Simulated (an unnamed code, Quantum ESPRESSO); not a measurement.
# 2H-MoSe2, 1 layer: the energy at a withheld member of a series

**Set-up.** Quantum ESPRESSO 7.5, PBE, GBRV ultrasoft. Cell and atoms are first relaxed; each strained cell is then held and the atoms relax in it. A periodic run with 15 Å of vacuum in the starting cell gives the vacuum levels, and bands follow along a path. The series steps biaxial strain. Energies count from the lowest.

```tsv
biaxial strain	energy (eV)
-4 %	0.1398
-3 %	0.0770
-2 %	0.0336
-1 %	0.0083
0 %	0.0000
1 %	0.0076
2 %	0.0304
3 %	0.0674
```

**Question.** What is the energy at 4 %?

By hand: The rows at 2 % and 3 % give a slope of (0.0674 − (0.0304))/(3 − (2)) = 0.037, so a straight line gives 0.1044 eV. A parabola through these and the row at 1 % gives 0.1186 eV.

What the calculation gave: 0.1178 eV. The line misses by −0.0134 and the parabola by +0.0008 eV. The parabola does better.

**Limits.** Semilocal gaps are too small; the 1×1 cell can't ripple over many cells under compression as a free sheet would. No spin-orbit coupling.

Wall times in the study that this comes from, which may hold more runs than are used here (PBE, MoSe2, 3 atoms), all on 4 MPI ranks of Arm Neoverse V1, shared host:

| program | run | k-mesh | cutoff | runs | wall time |
| --- | --- | --- | --- | --- | --- |
| Quantum ESPRESSO's pw.x | relaxation of atoms | 12×12×1 | 50 Ry | 9 | 23 to 83 s each |
| Quantum ESPRESSO's pw.x | SCF | 12×12×1 | 40 Ry | 9 | 12 to 15 s each |
| Quantum ESPRESSO's pp.x | post-processing | – | – | 9 | 0.93 to 0.99 s each |
| Quantum ESPRESSO's pw.x | bands at fixed density | – | 40 Ry | 9 | 21 to 30 s each |

Each time is that of one step. Some steps read the files of earlier runs, which need not all be listed here.

[Logs are printed without paths, hosts, clocks, repeated set-up lines and the standing remarks that a program may print on its own settings, such as how far it seeks lower states.]
